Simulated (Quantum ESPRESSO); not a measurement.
# BAs (F-43m): cell and dielectric tensors by ph.x

Aim: the relaxed cell of BAs (F-43m) and its electronic and static dielectric tensors, which screen a charged defect from its periodic copies.

Program: Quantum ESPRESSO 7.5. Level of theory: Quantum ESPRESSO plane-wave DFT, PBEsol, GBRV 1.5 PBEsol potentials. Results are calculated unless marked as measured.

**1. Starting point**

The structure is cubic, space group F-43m (No. 216). The conventional cell has a = 4.770 Å, b = 4.770 Å, c = 4.770 Å, α = 90.00°, β = 90.00°, γ = 90.00°. Nearest to B lie 4 As at 2.07 Å. Nearest to As lie 4 B at 2.07 Å. Farther neighbours are not listed.

**2. Relaxing cell and atoms**

Linear response needs a structure at rest, so cell and atoms are relaxed first, and a last SCF run takes the basis of the final cell.

Input file pw.in:

```
&CONTROL
  calculation = 'vc-relax'
  prefix = 'pwscf'
  outdir = './tmp'
  pseudo_dir = './pseudo'
  tprnfor = .true.
  tstress = .true.
  disk_io = 'low'
  nstep = 70
  forc_conv_thr = 0.00019
  etot_conv_thr = 0.0001
/
&SYSTEM
  ibrav = 0
  nat = 2
  ntyp = 2
  ecutwfc = 40
  ecutrho = 324
  nbnd = 8
  occupations = 'fixed'
/
&ELECTRONS
  conv_thr = 2d-09
  electron_maxstep = 100
  mixing_beta = 0.5
/
&IONS
  ion_dynamics = 'bfgs'
/
&CELL
  press_conv_thr = 0.3
/
ATOMIC_SPECIES
B     10.8100 b_pbesol_v1.4.uspp.F.UPF
As    74.9216 as_pbesol_v1.uspp.F.UPF
CELL_PARAMETERS angstrom
   0.0000000000    2.3850000000    2.3850000000
   2.3850000000    0.0000000000    2.3850000000
   2.3850000000    2.3850000000    0.0000000000
ATOMIC_POSITIONS crystal
B      0.0000000000    0.0000000000    0.0000000000
As     0.2500000000    0.2500000000    0.2500000000
K_POINTS automatic
9 9 9 0 0 0
```

Launch:

```sh
$ OMP_NUM_THREADS=1 mpirun -n 4 pw.x -nk 4 -in pw.in > pw.out
```

What it wrote:

```text
[shortened: banners, details of potentials and solvers, and blank lines are left out]
     Message from routine setup:
     using ibrav=0 with symmetry is DISCOURAGED, use correct ibrav instead
     K-points division:     npool     =       4
     G-vector sticks info
     bravais-lattice index     =            0
     lattice parameter (alat)  =       6.3739  a.u.
     unit-cell volume          =     183.1014 (a.u.)^3
     number of atoms/cell      =            2
     number of atomic types    =            2
     number of electrons       =         8.00
     number of Kohn-Sham states=            8
     kinetic-energy cutoff     =      40.0000  Ry
     charge density cutoff     =     324.0000  Ry
     scf convergence threshold =      2.0E-09
     mixing beta               =       0.5000
     number of iterations used =            8  plain     mixing
     energy convergence thresh.=      1.0E-04
     force convergence thresh. =      1.9E-04
     press convergence thresh. =      3.0E-01
     Exchange-correlation= SLA  PW   PSX  PSC
                           (   1   4  10   8   0   0   0)
     nstep                     =           70
     crystal axes: (cart. coord. in units of alat)
               a(1) = (   0.000000   0.707107   0.707107 )
               a(2) = (   0.707107   0.000000   0.707107 )
               a(3) = (   0.707107   0.707107   0.000000 )
     PseudoPot. # 1 for B  read from file:
     b_pbesol_v1.4.uspp.F.UPF
     Pseudo is Ultrasoft + core correction, Zval =  3.0
     PseudoPot. # 2 for As read from file:
     as_pbesol_v1.uspp.F.UPF
     Pseudo is Ultrasoft + core correction, Zval =  5.0
[...]
atomic species   valence    mass     pseudopotential
     B                 3.00    10.81000     B ( 1.00)
     As                5.00    74.92160     As( 1.00)
     24 Sym. Ops. (no inversion) found
     site n.     atom                  positions (alat units)
         1        B      tau(   1) = (   0.0000000   0.0000000   0.0000000  )
         2        As     tau(   2) = (   0.3535534   0.3535534   0.3535534  )
     number of k points=    35
                       cart. coord. in units 2pi/alat
        k(    1) = (   0.0000000   0.0000000   0.0000000), wk =   0.0027435
        k(    2) = (   0.0785674   0.0785674  -0.0785674), wk =   0.0219479
[...]
Dense  grid:    18053 G-vectors     FFT dimensions: (  40,  40,  40)
     Smooth grid:     6231 G-vectors     FFT dimensions: (  25,  25,  25)
     starting charge       7.9995, renormalised to       8.0000
     Self-consistent Calculation
     iteration #  1     ecut=    40.00 Ry     beta= 0.50
     total energy              =     -46.31621267 Ry
     estimated scf accuracy    <       0.14381477 Ry
     iteration #  2     ecut=    40.00 Ry     beta= 0.50
[...]
total energy              =     -46.34276420 Ry
     estimated scf accuracy    <          2.8E-09 Ry
     iteration #  8     ecut=    40.00 Ry     beta= 0.50
[...]
k = 0.0000 0.0000 0.0000 (   749 PWs)   bands (ev):
    -6.8540   8.6226   8.6226   8.6226  11.8889  11.8889  11.8889  13.4166
          k = 0.0786 0.0786-0.0786 (   785 PWs)   bands (ev):
    -6.6503   6.9632   8.2576   8.2576  12.0375  12.3718  12.3718  14.4592
     [... the bands of further k-points are left out ...]
     highest occupied, lowest unoccupied level (ev):     8.6226    9.7417
!    total energy              =     -46.34276420 Ry
     estimated scf accuracy    <          2.5E-11 Ry
[...]
convergence has been achieved in   8 iterations
     Forces acting on atoms (cartesian axes, Ry/au):
     atom    1 type  1   force =     0.00000000    0.00000000    0.00000000
     atom    2 type  2   force =     0.00000000    0.00000000    0.00000000
     Total force =     0.000000     Total SCF correction =     0.000000
          total   stress  (Ry/bohr**3)                   (kbar)     P=        9.43
   0.00006409   0.00000000   0.00000000            9.43        0.00        0.00
   0.00000000   0.00006409   0.00000000            0.00        9.43        0.00
[...]
number of scf cycles    =   1
     number of bfgs steps    =   0
     enthalpy           new  =     -46.3427642042 Ry
     new trust radius        =       0.0043364490 bohr
[...]
new unit-cell volume =    183.98303 a.u.^3 (    27.26347 Ang^3 )
[...]
CELL_PARAMETERS (angstrom)
   0.000000000   2.388821613   2.388821613
   2.388821613   0.000000000   2.388821613
[...]
ATOMIC_POSITIONS (crystal)
B                0.0000000000        0.0000000000        0.0000000000
As               0.2500000000        0.2500000000        0.2500000000
[...]
Self-consistent Calculation
[...]
k = 0.0000 0.0000 0.0000 (   749 PWs)   bands (ev):
[...]
k = 0.0784 0.0784-0.0784 (   785 PWs)   bands (ev):
[...]
[... the bands of further k-points are left out ...]
     highest occupied, lowest unoccupied level (ev):     8.5338    9.6601
!    total energy              =     -46.34280277 Ry
[...]
convergence has been achieved in   5 iterations
     Forces acting on atoms (cartesian axes, Ry/au):
[...]
Total force =     0.000000     Total SCF correction =     0.000000
          total   stress  (Ry/bohr**3)                   (kbar)     P=        0.02
[...]
bfgs converged in   3 scf cycles and   2 bfgs steps
[...]
End of BFGS Geometry Optimization
     Final enthalpy           =     -46.3428027655 Ry
[...]
new unit-cell volume =    184.30880 a.u.^3 (    27.31175 Ang^3 )
[...]
CELL_PARAMETERS (angstrom)
[...]
ATOMIC_POSITIONS (crystal)
[...]
Self-consistent Calculation
[...]
End of self-consistent calculation
          k = 0.0000 0.0000 0.0000 (   749 PWs)   bands (ev):
    -6.8826   8.5338   8.5338   8.5338  11.7916  11.7916  11.7916  13.2429
          k = 0.0784 0.0784-0.0784 (   785 PWs)   bands (ev):
    -6.6802   6.8794   8.1715   8.1715  11.9248  12.2711  12.2711  14.3018
     [... the bands of further k-points are left out ...]
     highest occupied, lowest unoccupied level (ev):     8.5338    9.6600
!    total energy              =     -46.34280709 Ry
[...]
The total energy is the sum of the following terms:
     one-electron contribution =       6.62684869 Ry
     hartree contribution      =       1.23155931 Ry
     xc contribution           =     -34.28222987 Ry
     ewald contribution        =     -19.91898522 Ry
     convergence has been achieved in   9 iterations
     Forces acting on atoms (cartesian axes, Ry/au):
     atom    1 type  1   force =     0.00000000    0.00000000    0.00000000
     atom    2 type  2   force =     0.00000000    0.00000000    0.00000000
     Total force =     0.000000     Total SCF correction =     0.000000
          total   stress  (Ry/bohr**3)                   (kbar)     P=        0.04
   0.00000024   0.00000000  -0.00000000            0.04        0.00       -0.00
   0.00000000   0.00000024  -0.00000000            0.00        0.04       -0.00
[...]
JOB DONE.
```

It took 6.3 s on 4 MPI ranks of Arm Neoverse V1, shared host; peak memory 0.28 GiB.

The volume goes from 27.13 to 27.31 Å³, a change of 0.7 %.

**3. Response to a field and to displacements**

After an SCF run on the relaxed cell, ph.x solves the response to a uniform field (electronic tensor, Born charges) and to each displacement at the zone centre; dynmat.x imposes the sum rule and adds the polar modes' share, which gives the static tensor.

Input file pw.in:

```
&CONTROL
  calculation = 'scf'
  prefix = 'pwscf'
  outdir = './tmp'
  pseudo_dir = './pseudo'
  tprnfor = .true.
  disk_io = 'low'
/
&SYSTEM
  ibrav = 0
  nat = 2
  ntyp = 2
  ecutwfc = 40
  ecutrho = 324
  nbnd = 8
  occupations = 'fixed'
/
&ELECTRONS
  conv_thr = 2d-09
  electron_maxstep = 100
  mixing_beta = 0.5
/
ATOMIC_SPECIES
B     10.8100 b_pbesol_v1.4.uspp.F.UPF
As    74.9216 as_pbesol_v1.uspp.F.UPF
CELL_PARAMETERS angstrom
   0.0000000000    2.3902307267    2.3902307267
   2.3902307267    0.0000000000    2.3902307267
   2.3902307267    2.3902307267    0.0000000000
ATOMIC_POSITIONS crystal
B      0.0000000000    0.0000000000    0.0000000000
As     0.2500000000    0.2500000000    0.2500000000
K_POINTS automatic
8 8 8 0 0 0
```

Input file ph.in:

```
dielectric tensors
&INPUTPH
  prefix = 'pwscf'
  outdir = './tmp'
  tr2_ph = 1d-15
  epsil = .true.
  trans = .true.
  fildyn = 'dyn'
  alpha_mix(1) = 0.5
/
0.0 0.0 0.0
```

Input file dynmat.in:

```
&INPUT
  fildyn = 'dyn'
  asr = 'crystal'
  lperm = .true.
/
```

Launch:

```sh
$ OMP_NUM_THREADS=1 mpirun -n 4 pw.x -nk 4 -in pw.in > pw.out
$ OMP_NUM_THREADS=1 mpirun -n 4 ph.x -nk 4 -in ph.in > ph.out
$ OMP_NUM_THREADS=1 dynmat.x -in dynmat.in > dynmat.out
```

What it wrote:

```text
[shortened: banners, details of potentials and solvers, and blank lines are left out]
[banner, memory and clock lines left out]
     ./tmp/pwscf.save/
     IMPORTANT: XC functional enforced from input :
     Exchange-correlation= PBESOL
                           (   1   4  10   8   0   0   0)
     Any further DFT definition will be discarded
     Please, verify this is what you really want
     G-vector sticks info
     Number and degeneracy of irreps per q-point
       N         xq(1)         xq(2)         xq(3)   N irreps
       1   0.000000000   0.000000000   0.000000000       2
        3   3
     Calculation of q =    0.0000000   0.0000000   0.0000000
     dielectric tensors
     bravais-lattice index     =            0
     lattice parameter (alat)  =       6.3878  a.u.
     unit-cell volume          =     184.3088 (a.u.)^3
     number of atoms/cell      =            2
     number of atomic types    =            2
     kinetic-energy cut-off    =      40.0000  Ry
     charge density cut-off    =     324.0000  Ry
     convergence threshold     =      1.0E-15
     beta                      =       0.5000
     number of iterations used =            4
     Exchange-correlation= PBESOL
                           (   1   4  10   8   0   0   0)
     crystal axes: (cart. coord. in units of alat)
               a(1) = (  0.0000  0.7071  0.7071 )
               a(2) = (  0.7071  0.0000  0.7071 )
               a(3) = (  0.7071  0.7071  0.0000 )
     Atoms inside the unit cell:
     site n.  atom      mass           positions (alat units)
        1  B      10.8100   tau(    1) = (    0.00000    0.00000    0.00000  )
        2  As     74.9216   tau(    2) = (    0.35355    0.35355    0.35355  )
     Computing dynamical matrix for
                    q = (   0.0000000   0.0000000   0.0000000 )
     25 Sym.Ops. (with q -> -q+G )
     G cutoff =  334.8827  (  18149 G-vectors)     FFT grid: ( 40, 40, 40)
     G cutoff =  165.3742  (   6231 G-vectors)  smooth grid: ( 25, 25, 25)
     number of k points=    29
                       cart. coord. in units 2pi/alat
        k(    1) = (   0.0000000   0.0000000   0.0000000), wk =   0.0039062
        k(    2) = (   0.0883883   0.0883883  -0.0883883), wk =   0.0312500
[...]
PseudoPot. # 1 for B  read from file:
     b_pbesol_v1.4.uspp.F.UPF
     Pseudo is Ultrasoft + core correction, Zval =  3.0
     PseudoPot. # 2 for As read from file:
     as_pbesol_v1.uspp.F.UPF
     Pseudo is Ultrasoft + core correction, Zval =  5.0
[...]
Mode symmetry, T_d (-43m)  point group:
     Electric field:
     Dielectric constant
     Born effective charges as d Force / d E
     Atomic displacements:
     There are    2 irreducible representations
     Representation     1      3 modes -  To be done
     Representation     2      3 modes -  To be done
     Alpha used in Ewald sum =   2.8000
     Electric Fields Calculation
      thresh= 1.000E-02 alpha_mix =  0.500 |ddv_scf|^2 =  7.642E-08
      thresh= 2.764E-05 alpha_mix =  0.500 |ddv_scf|^2 =  6.094E-09
      thresh= 7.807E-06 alpha_mix =  0.500 |ddv_scf|^2 =  2.981E-10
      thresh= 1.726E-06 alpha_mix =  0.500 |ddv_scf|^2 =  1.704E-12
      thresh= 1.305E-07 alpha_mix =  0.500 |ddv_scf|^2 =  1.018E-13
      thresh= 3.190E-08 alpha_mix =  0.500 |ddv_scf|^2 =  1.757E-15
      thresh= 4.192E-09 alpha_mix =  0.500 |ddv_scf|^2 =  2.646E-17
     End of electric fields calculation
          Dielectric constant in cartesian axis
          (      10.317761819      -0.000000000      -0.000000000 )
          (      -0.000000000      10.317761819       0.000000000 )
          (      -0.000000000       0.000000000      10.317761819 )
          Effective charges (d Force / dE) in cartesian axis without acoustic sum rule applied (asr)
           atom    1  B     Mean Z*:       -0.52343
      Ex  (       -0.52343        0.00000       -0.00000 )
      Ey  (        0.00000       -0.52343       -0.00000 )
      Ez  (       -0.00000       -0.00000       -0.52343 )
           atom    2  As    Mean Z*:        0.43217
      Ex  (        0.43217       -0.00000       -0.00000 )
      Ey  (       -0.00000        0.43217       -0.00000 )
      Ez  (       -0.00000       -0.00000        0.43217 )
          Effective charges Sum: Mean:       -0.09126
             -0.09126        0.00000       -0.00000
              0.00000       -0.09126       -0.00000
[...]
Effective charges (d Force / dE) in cartesian axis with asr applied:
           atom    1  B     Mean Z*:       -0.47780
      E*x (       -0.47780        0.00000       -0.00000 )
      E*y (        0.00000       -0.47780       -0.00000 )
      E*z (        0.00000       -0.00000       -0.47780 )
           atom    2  As    Mean Z*:        0.47780
      E*x (        0.47780       -0.00000        0.00000 )
      E*y (       -0.00000        0.47780        0.00000 )
      E*z (       -0.00000        0.00000        0.47780 )
     Representation #   1 modes #   1   2   3
     Self-consistent Calculation
[...]
Self-consistent Calculation
      thresh= 1.000E-02 alpha_mix =  0.500 |ddv_scf|^2 =  3.084E-08
      thresh= 1.756E-05 alpha_mix =  0.500 |ddv_scf|^2 =  3.520E-09
      thresh= 5.933E-06 alpha_mix =  0.500 |ddv_scf|^2 =  1.745E-10
      thresh= 1.321E-06 alpha_mix =  0.500 |ddv_scf|^2 =  3.815E-13
      thresh= 6.177E-08 alpha_mix =  0.500 |ddv_scf|^2 =  1.164E-14
      thresh= 1.079E-08 alpha_mix =  0.500 |ddv_scf|^2 =  9.300E-16
     End of self-consistent calculation
     Convergence has been achieved
     Number of q in the star =    1
     List of q in the star:
          1   0.000000000   0.000000000   0.000000000
          Dielectric constant in cartesian axis
          (      10.317761819      -0.000000000      -0.000000000 )
          (      -0.000000000      10.317761819       0.000000000 )
          (      -0.000000000       0.000000000      10.317761819 )
          Effective charges (d Force / dE) in cartesian axis without acoustic sum rule applied (asr)
           atom    1  B     Mean Z*:       -0.52343
      Ex  (       -0.52343        0.00000       -0.00000 )
      Ey  (        0.00000       -0.52343       -0.00000 )
      Ez  (       -0.00000       -0.00000       -0.52343 )
           atom    2  As    Mean Z*:        0.43217
      Ex  (        0.43217       -0.00000       -0.00000 )
      Ey  (       -0.00000        0.43217       -0.00000 )
      Ez  (       -0.00000       -0.00000        0.43217 )
          Effective charges Sum: Mean:       -0.09126
             -0.09126        0.00000       -0.00000
              0.00000       -0.09126       -0.00000
[...]
Effective charges (d Force / dE) in cartesian axis with asr applied:
           atom    1  B     Mean Z*:       -0.47780
      E*x (       -0.47780        0.00000       -0.00000 )
      E*y (        0.00000       -0.47780       -0.00000 )
      E*z (        0.00000       -0.00000       -0.47780 )
           atom    2  As    Mean Z*:        0.47780
      E*x (        0.47780       -0.00000        0.00000 )
      E*y (       -0.00000        0.47780        0.00000 )
      E*z (       -0.00000        0.00000        0.47780 )
     Diagonalizing the dynamical matrix
     q = (    0.000000000   0.000000000   0.000000000 )
 **************************************************************************
     freq (    1) =      -0.471150 [THz] =     -15.715882 [cm-1]
     freq (    2) =      -0.471150 [THz] =     -15.715882 [cm-1]
     freq (    3) =      -0.471150 [THz] =     -15.715882 [cm-1]
     freq (    4) =      20.765018 [THz] =     692.646429 [cm-1]
     freq (    5) =      20.765018 [THz] =     692.646429 [cm-1]
     freq (    6) =      20.765018 [THz] =     692.646429 [cm-1]
 **************************************************************************
     Mode symmetry, T_d (-43m)  point group:
     freq (   1-   3) =        -15.7  [cm-1]   --> T_2  G_15 P_4   I+R
     freq (   4-   6) =        692.6  [cm-1]   --> T_2  G_15 P_4   I+R
     INITIALIZATION:
     DIELECTRIC CONSTANT AND EFFECTIVE CHARGES:
     DYNAMICAL MATRIX:
      Additional routines
```

Elapsed: 23 s, on 4 MPI ranks; peak memory 0.28 GiB.

dynmat.x ends with

```
# mode   [cm-1]    [THz]      IR
    1     -0.00   -0.0000    0.0000
    2      0.00    0.0000    0.0000
    3      0.00    0.0000    0.0000
    4    692.77   20.7686    0.5575
    5    692.77   20.7686    0.5575
    6    692.77   20.7686    0.5575

Electronic dielectric permittivity tensor (relative, adimensional)
        10.317762   -0.000000   -0.000000
        -0.000000   10.317762    0.000000
        -0.000000    0.000000   10.317762

 ... with zone-center polar mode contributions
        10.408481   -0.000000   -0.000000
        -0.000000   10.408481   -0.000000
        -0.000000   -0.000000   10.408481
```

Electronic dielectric tensor:

```
10.32  0.00  0.00
 0.00 10.32  0.00
 0.00  0.00 10.32
```

Static dielectric tensor:

```
10.41  0.00  0.00
 0.00 10.41  0.00
 0.00  0.00 10.41
```

Optical modes at the zone centre without the long-range field (cm⁻¹): 693, 693, 693.

**4. Summary of results**

```yaml
electronic_dielectric_constant_mean: 10.32
static_dielectric_constant_mean: 10.41
lowest_optical_mode: 693 cm⁻¹
highest_optical_mode_without_the_long_range_field: 693 cm⁻¹
```

**Reading.** The electrons alone screen by 10.32 on average and the ions raise this to 10.41, so the ions give 1 % of the static constant. All optical modes are real, so the cell is stable against zone-centre distortions; other wavevectors weren't tested. Before the sum rule the lowest modes stood at -16 cm⁻¹, a measure of the numerical error of soft modes. A semilocal functional tends to give too large an electronic constant, the mesh wasn't converged for it, and all is harmonic and at 0 K.

[Logs are printed without paths, hosts, clocks, repeated set-up lines and the standing remarks that a program may print on its own settings, such as how far it seeks lower states.]

[Hosts, paths, dates, database ids (printed as entryN), source tags and the programs' standing remarks are cut or masked in the printed files.]
